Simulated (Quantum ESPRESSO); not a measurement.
# 2H-WSeTe, 1 layer: a series in the field along the normal, part 2 of 4

What law, if any, do the results for 2H-WSeTe, 1 layer follow against the field along the normal?

Quantum ESPRESSO 7.5; plane-wave DFT, PBE, GBRV ultrasoft pseudopotentials.

So far. Step 2 (Relaxing cell and ions of the reference):  The last row is no step: it is a fresh SCF in the final cell with a new plane-wave basis, +1 meV from the row before.

### Step 3. Ground state, 0 V/Å

The self-consistent run of this member.

Level of this step: plane-wave DFT, PBE, GBRV ultrasoft pseudopotentials (Quantum ESPRESSO 7.5).

The input, m0.scf.in:

```
&control
  prefix = 'm0.scf'
  outdir = './out'
  pseudo_dir = './pseudo'
  calculation = 'scf'
  tprnfor = .true.
  tefield = .true.
  dipfield = .true.
/
&system
  ibrav = 0
  nat = 3
  ntyp = 3
  ecutwfc = 40
  ecutrho = 200
  occupations = 'smearing'
  smearing = 'fd'
  degauss = 0.002
  edir = 3
  emaxpos = 0.97
  eopreg = 0.04
  eamp = 0.0
  nbnd = 19
/
&electrons
  conv_thr = 1e-09
  mixing_beta = 0.4
  electron_maxstep = 120
  mixing_mode = 'plain'
/
ATOMIC_SPECIES
  Te  127.6000  te_pbe_v1.uspp.F.UPF
  W   183.8400  w_pbe_v1.2.uspp.F.UPF
  Se  78.9710  se_pbe_v1.uspp.F.UPF
CELL_PARAMETERS angstrom
  3.40173781800000 0.00000000000000 0.00000000000000
  -1.70086890900000 2.94599136800000 0.00000000000000
  0.00000000000000 0.00000000000000 20.85754675600000
ATOMIC_POSITIONS crystal
  Te  0.333333333300 0.666666666700 0.415599575900
  W   0.000000000000 0.000000000000 0.506238559400
  Se  0.333333333300 0.666666666700 0.584354338400
K_POINTS automatic
  12 12 1 0 0 0
```

On the command line:

```console
OMP_NUM_THREADS=1 mpirun -n 4 pw.x -nk 4 -in m0.scf.in > m0.scf.out
```

What it wrote:

```text
[banner, memory and clock lines left out]
Program PWSCF v.7.5 starts
[citation notice left out]

[...]
bravais-lattice index     =            0
     lattice parameter (alat)  =       6.4284  a.u.
     unit-cell volume          =    1410.5619 (a.u.)^3
     number of atoms/cell      =            3
     number of atomic types    =            3
     number of electrons       =        26.00
     number of Kohn-Sham states=           19
     kinetic-energy cutoff     =      40.0000  Ry
     charge density cutoff     =     200.0000  Ry
     scf convergence threshold =      1.0E-09
     mixing beta               =       0.4000
     number of iterations used =            8  plain     mixing
     Exchange-correlation= SLA  PW   PBE  PBE
                           (   1   4   3   4   0   0   0)

[...]
PseudoPot. # 1 for Te read from file:
     ./pseudo/te_pbe_v1.uspp.F.UPF
     Pseudo is Ultrasoft + core correction, Zval =  6.0
     Generated by new atomic code, or converted to UPF format
     Using radial grid of  891 points,  5 beta functions with:
                l(1) =   0
                l(2) =   0
                l(3) =   1
                l(4) =   1
                l(5) =   2
     Q(r) pseudized with  6 coefficients,  rinner =    1.800   1.800   1.800
                                                       1.800   1.800

     PseudoPot. # 2 for W  read from file:
     ./pseudo/w_pbe_v1.2.uspp.F.UPF
     Pseudo is Ultrasoft + core correction, Zval = 14.0
     Generated by new atomic code, or converted to UPF format
     Using radial grid of  923 points,  8 beta functions with:
                l(1) =   0
                l(2) =   0
                l(3) =   0
                l(4) =   1
                l(5) =   1
                l(6) =   2
                l(7) =   2
                l(8) =   3
     Q(r) pseudized with  6 coefficients,  rinner =    1.350   1.350   1.350
                                                       1.350   1.350   1.350
                                                       1.350

     PseudoPot. # 3 for Se read from file:
     ./pseudo/se_pbe_v1.uspp.F.UPF
     Pseudo is Ultrasoft + core correction, Zval =  6.0
     Generated by new atomic code, or converted to UPF format
     Using radial grid of  877 points,  6 beta functions with:
                l(1) =   0
                l(2) =   0
                l(3) =   1
                l(4) =   1
                l(5) =   2
                l(6) =   2
     Q(r) pseudized with  8 coefficients,  rinner =    1.300   1.300   1.300
                                                       1.300   1.300

     atomic species   valence    mass     pseudopotential
     Te                6.00   127.60000     Te( 1.00)
     W                14.00   183.84000     W ( 1.00)
     Se                6.00    78.97100     Se( 1.00)

     No symmetry found

[...]
number of k points=    74  Fermi-Dirac smearing, width (Ry)=  0.0020
[...]
Dense  grid:    67395 G-vectors     FFT dimensions: (  30,  30, 180)

     Smooth grid:    48105 G-vectors     FFT dimensions: (  25,  25, 160)

     Initial potential from superposition of free atoms

     starting charge      25.8994, renormalised to      26.0000

     negative rho (up, down):  6.545E-02 0.000E+00

     Adding external electric field

     Computed dipole along edir(3) :
        Dipole                0.0109 Ry au,          0.0278 Debye
        Dipole field          0.0001 Ry au,

        Potential amp.       -0.0074 Ry
        Total length         37.8384 bohr

     Starting wfcs are   21 randomized atomic wfcs

     per-process dynamical memory:    85.4 Mb

     Self-consistent Calculation

     iteration #  1     ecut=    40.00 Ry     beta= 0.40
     Davidson diagonalization with overlap
     ethr =  1.00E-02,  avg # of iterations =  4.7

     Threshold (ethr) on eigenvalues was too large:
     Diagonalizing with lowered threshold

     Davidson diagonalization with overlap
     ethr =  6.30E-04,  avg # of iterations =  1.1

     negative rho (up, down):  6.666E-02 0.000E+00

     Adding external electric field

     Computed dipole along edir(3) :
        Dipole               -0.5172 Ry au,         -1.3147 Debye
        Dipole field         -0.0046 Ry au,

        Potential amp.        0.3487 Ry
        Total length         37.8384 bohr

     total energy              =    -229.23414477 Ry
     estimated scf accuracy    <       0.17276943 Ry

     iteration #  2     ecut=    40.00 Ry     beta= 0.40
[...]
negative rho (up, down):  6.674E-02 0.000E+00

[...]
Dipole                0.0154 Ry au,          0.0392 Debye
[...]
total energy              =    -229.18015575 Ry
     estimated scf accuracy    <       1.19636115 Ry

     iteration #  3     ecut=    40.00 Ry     beta= 0.40
[...]
negative rho (up, down):  6.722E-02 0.000E+00

[...]
Dipole               -0.0969 Ry au,         -0.2463 Debye
[...]
total energy              =    -229.28831405 Ry
     estimated scf accuracy    <       0.04887622 Ry

     iteration #  4     ecut=    40.00 Ry     beta= 0.40
[...]
negative rho (up, down):  6.805E-02 0.000E+00

[...]
Dipole               -0.0738 Ry au,         -0.1875 Debye
[...]
total energy              =    -229.29308224 Ry
     estimated scf accuracy    <       0.01658077 Ry

     iteration #  5     ecut=    40.00 Ry     beta= 0.40
[...]
negative rho (up, down):  6.864E-02 0.000E+00

[...]
Dipole               -0.0749 Ry au,         -0.1903 Debye
[...]
total energy              =    -229.29497037 Ry
     estimated scf accuracy    <       0.00051034 Ry

     iteration #  6     ecut=    40.00 Ry     beta= 0.40
[...]
negative rho (up, down):  6.873E-02 0.000E+00

[...]
Dipole               -0.0766 Ry au,         -0.1948 Debye
[...]
total energy              =    -229.29504451 Ry
     estimated scf accuracy    <       0.00005384 Ry

     iteration #  7     ecut=    40.00 Ry     beta= 0.40
[...]
negative rho (up, down):  6.870E-02 0.000E+00

[...]
Dipole               -0.0764 Ry au,         -0.1941 Debye
[...]
total energy              =    -229.29507241 Ry
     estimated scf accuracy    <       0.00000673 Ry

     iteration #  8     ecut=    40.00 Ry     beta= 0.40
[...]
negative rho (up, down):  6.867E-02 0.000E+00

[...]
Dipole               -0.0764 Ry au,         -0.1942 Debye
[...]
total energy              =    -229.29507380 Ry
     estimated scf accuracy    <       0.00000015 Ry

     iteration #  9     ecut=    40.00 Ry     beta= 0.40
[...]
negative rho (up, down):  6.865E-02 0.000E+00

[...]
Dipole               -0.0764 Ry au,         -0.1941 Debye
[...]
total energy              =    -229.29507402 Ry
     estimated scf accuracy    <       0.00000002 Ry

     iteration # 10     ecut=    40.00 Ry     beta= 0.40
[...]
negative rho (up, down):  6.864E-02 0.000E+00

[...]
Dipole               -0.0764 Ry au,         -0.1942 Debye
[...]
total energy              =    -229.29507402 Ry
     estimated scf accuracy    <          2.1E-09 Ry

     iteration # 11     ecut=    40.00 Ry     beta= 0.40
[...]
negative rho (up, down):  6.864E-02 0.000E+00

[...]
Dipole               -0.0764 Ry au,         -0.1942 Debye
[...]
End of self-consistent calculation

          k = 0.0000 0.0000 0.0000 (  6067 PWs)   bands (ev):

   -73.8411 -38.0740 -37.9674 -37.9674 -13.9607 -12.5213  -5.7880  -2.2249
    -2.0183  -2.0183  -0.6381  -0.6381  -0.1297   3.0587   3.0587   3.7940
     3.7940   3.8402   4.6726

          k = 0.0000 0.0962 0.0000 (  6071 PWs)   bands (ev):

   -73.8407 -38.0721 -37.9781 -37.9700 -13.8705 -12.4454  -5.6625  -2.4983
    -2.0709  -1.9610  -0.8040  -0.7645  -0.1212   2.7712   3.0997   3.1954
     3.7113   4.0513   4.8256

[...]
the Fermi energy is     0.8127 ev

!    total energy              =    -229.29507402 Ry
     estimated scf accuracy    <          2.1E-10 Ry
     smearing contrib. (-TS)   =      -0.00000000 Ry
     internal energy E=F+TS    =    -229.29507402 Ry

     The total energy is F=E-TS. E is the sum of the following terms:
     one-electron contribution =    -990.47106632 Ry
     hartree contribution      =     495.59470711 Ry
     xc contribution           =     -85.45383487 Ry
     ewald contribution        =     351.03506808 Ry
     electric field correction =       0.00005198 Ry

     convergence has been achieved in  11 iterations

     negative rho (up, down):  6.864E-02 0.000E+00

     Forces acting on atoms (cartesian axes, Ry/au):

     atom    1 type  1   force =     0.00000008   -0.00000002   -0.00535859
     atom    2 type  2   force =    -0.00000015   -0.00000001    0.00032285
     atom    3 type  3   force =     0.00000007    0.00000003    0.00503574

     Total force =     0.007361     Total SCF correction =     0.000018

[...]
```

It took 36 s on 4 MPI ranks of Intel Xeon Platinum 8488C (Sapphire Rapids), shared host; peak memory 0.85 GiB.

Read from the output:

* free energy: -3119.7184 eV
* Fermi energy: 0.8127 eV
* dipole along the normal: -0.04043 e·Å
* valence top, on the run's zero: 0.1318 eV
* conduction bottom, on the run's zero: 1.578 eV
* gap by band count: 1.446 eV

### Step 4. Electrostatic potential, 0 V/Å

plot_num = 11 writes the bare and Hartree potential, from which vacuum levels or, in a crystal, the mean potential are read.

The input, m0.pot.in:

```
&inputpp
  prefix = 'm0.scf'
  outdir = './out'
  filplot = 'm0.pot.dat'
  plot_num = 11
/
```

On the command line:

```console
OMP_NUM_THREADS=1 mpirun -n 4 pp.x -in m0.pot.in > m0.pot.out
```

What it wrote:

```text
[banner, memory and clock lines left out]
Program POST-PROC v.7.5 starts

          URL

     ./out/m0.scf.save/

     IMPORTANT: XC functional enforced from input :
     Exchange-correlation= PBE
                           (   1   4   3   4   0   0   0)
     Any further DFT definition will be discarded
     Please, verify this is what you really want

     negative rho (up, down):  6.864E-02 0.000E+00

     Adding external electric field

     Computed dipole along edir(3) :
        Dipole               -0.0764 Ry au,         -0.1942 Debye
        Dipole field         -0.0007 Ry au,

        Potential amp.        0.0515 Ry
        Total length         37.8384 bohr

     Calling punch_plot, plot_num =  11

     Adding external electric field

     Computed dipole along edir(3) :
        Dipole               -0.0764 Ry au,         -0.1942 Debye
        Dipole field         -0.0007 Ry au,

        Potential amp.        0.0515 Ry
        Total length         37.8384 bohr

     Writing data to file  m0.pot.dat
     Message from routine chdens:
     namelist plot not found or invalid, exiting
```

Run time: 1.7 s. Hardware: 4 MPI ranks; peak memory 0.15 GiB; 6 s of CPU time.

This step gave:

```
slope of the potential above                                          : 5.94e-5 eV/Å
upper vacuum line continued to the top atoms, over the valence top    : 5.250 eV
slope of the potential below                                          : -7.39e-5 eV/Å
lower vacuum line continued to the bottom atoms, over the valence top : 4.520 eV
vacuum level at the upper face over the valence top of the mesh       : 5.250 eV
vacuum level at the lower face over the valence top of the mesh       : 4.520 eV
```

Electrostatic potential energy of an electron, with the sawtooth; zero at the highest filled level of the SCF mesh. Potential energy, planar mean against z:

z (Å), potential energy, planar mean (eV) and a bar from the least value:
```
      0.0        4.7 ################
      0.5        4.5 ################
      1.0        4.5 ################
      1.5        4.5 ################
      2.0        4.5 ################
      2.5        4.5 ################
      3.0        4.5 ################
      3.5        4.5 ################
      4.0        4.5 ################
      4.5        4.5 ################
      5.0        4.5 ################
      5.5        4.5 ################
      6.0        4.5 ################
      6.5        4.4 ################
      7.0        3.9 ###############
      7.5        1.8 #############
      8.0        4.5 ################
      8.5       21.2 ##############################
      9.0       16.6 ##########################
      9.5       -1.8 ##########
     10.0       -6.8 ######
     10.5      -10.1 ###
     11.0       -8.1 #####
     11.5       -5.8 #######
     12.0      -13.8 
     12.5      -10.6 ###
     13.0        0.7 ############
     13.5        4.2 ###############
     14.0        5.0 ################
     14.5        5.2 ################
     15.0        5.2 ################
     15.5        5.2 ################
     16.0        5.2 ################
     16.5        5.2 ################
     17.0        5.3 ################
     17.5        5.3 ################
     18.0        5.3 ################
     18.5        5.3 ################
     19.0        5.3 ################
     19.5        5.3 ################
     20.0        5.3 ################
     20.5        5.0 ################
```

(Continued in part 3 of 4.)

[Logs are printed without paths, hosts, clocks, repeated set-up lines and the standing remarks that a program may print on its own settings, such as how far it seeks lower states.]

[Hosts, paths, dates, database ids (printed as entryN), source tags and the programs' standing remarks are cut or masked in the printed files.]

[Maps of the electrostatic potential energy from the unnamed code leave out the sawtooth potential of an applied field or a dipole correction, so their vacuum need not be flat; planar profiles and work functions include it.]
